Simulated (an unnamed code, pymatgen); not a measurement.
## Powder pattern of CaMg₂H₅

Space group P4/mmm (no. 123), a = 3.5673 Å, c = 7.9660 Å.

| site | atom | x | y | z |
| --- | --- | --- | --- | --- |
| 1a | Ca | 0 | 0 | 0 |
| 2h | Mg | 1/2 | 1/2 | 0.7163 |
| 4i | H | 1/2 | 0 | 0.7966 |
| 1c | H | 1/2 | 1/2 | 0 |

A made-up structure: cell and coordinates come from a PBE relaxation of a made-up starting structure.

Predict the lines for neutrons of λ = 1 Å, 1° to 50° (lines of intensity 1 or more), with isotropic B of 1.25 Å² (Ca), 1.26 Å² (Mg) and 1.63 Å² (H).

```
2θ (°)   d (Å)      I  hkl
 7.197  7.9660   22.7  001
14.423  3.9830    2.3  002
16.115  3.5673    1.5  100
17.668  3.2557   52.8  101
21.691  2.6573  100.0  102
21.707  2.6553   26.5  003
22.866  2.5224   94.9  110
24.001  2.4047    2.2  111
27.139  2.1310   82.2  112
31.734  1.8288    1.9  113
33.389  1.7405    3.4  201
35.775  1.6279    1.1  202
36.581  1.5932   12.2  005
37.282  1.5643   20.5  211
37.312  1.5631   17.5  114
39.464  1.4809   52.6  212
39.473  1.4806   27.6  203
40.206  1.4547   24.0  105
43.578  1.3470    2.2  115
47.329  1.2457    1.4  221
47.386  1.2443    6.7  106
49.770  1.1882   22.3  205
```

The strongest lines are 102 at 21.69°, 110 at 22.87° and 112 at 27.14°. These are simulated lines (pymatgen; kinematic powder neutron diffraction, constant wavelength, bound coherent scattering lengths of natural elements, Lorentz factor 1/(sin² θ cos θ), nuclear scattering alone).

Intensity goes as |F|² × multiplicity × Lorentz factor, with F = Σ b exp(−B s²) × Σ exp 2πi(hx + ky + lz) over the elements, s = sin θ/λ (b in fm):

| hkl | s (Å⁻¹) | Ca: b·T × phase sum | Mg: b·T × phase sum | H: b·T × phase sum | abs F | m | L | I |
| --- | --- | --- | --- | --- | --- | --- | --- | --- |
| 102 | 0.188 | 4.50 × (1.00) | 5.14 × (1.82) | -3.53 × (-1.00) | 17.4 | 8 | 28.8 | 100.0 |
| 003 | 0.188 | 4.50 × (1.00) | 5.14 × (1.19) | -3.53 × (-2.08) | 17.9 | 2 | 28.7 | 26.5 |
| 111 | 0.208 | 4.45 × (1.00) | 5.09 × (-0.42) | -3.48 × (-0.15) | 2.8 | 8 | 23.6 | 2.2 |

For 102, |F| is 54 % of what all atoms in phase would give; for 111 it is 9 %.

Measured cost of the runs behind these results (CaMg2H5), all on 4 threads of Arm Neoverse V2, shared host:

| program | run | level | atoms | k-mesh | cutoff | wall time |
| --- | --- | --- | --- | --- | --- | --- |
| pymatgen | neutron powder pattern | – | – | – | – | 0.98 s |
| unnamed code | cell relaxation | PBE | 8 | 7×7×4 | 420 eV | 5.7 s |

[Logs are printed without paths, hosts, clocks, repeated set-up lines and the standing remarks that a program may print on its own settings, such as how far it seeks lower states.]

[A formula made up here can match a known compound.]
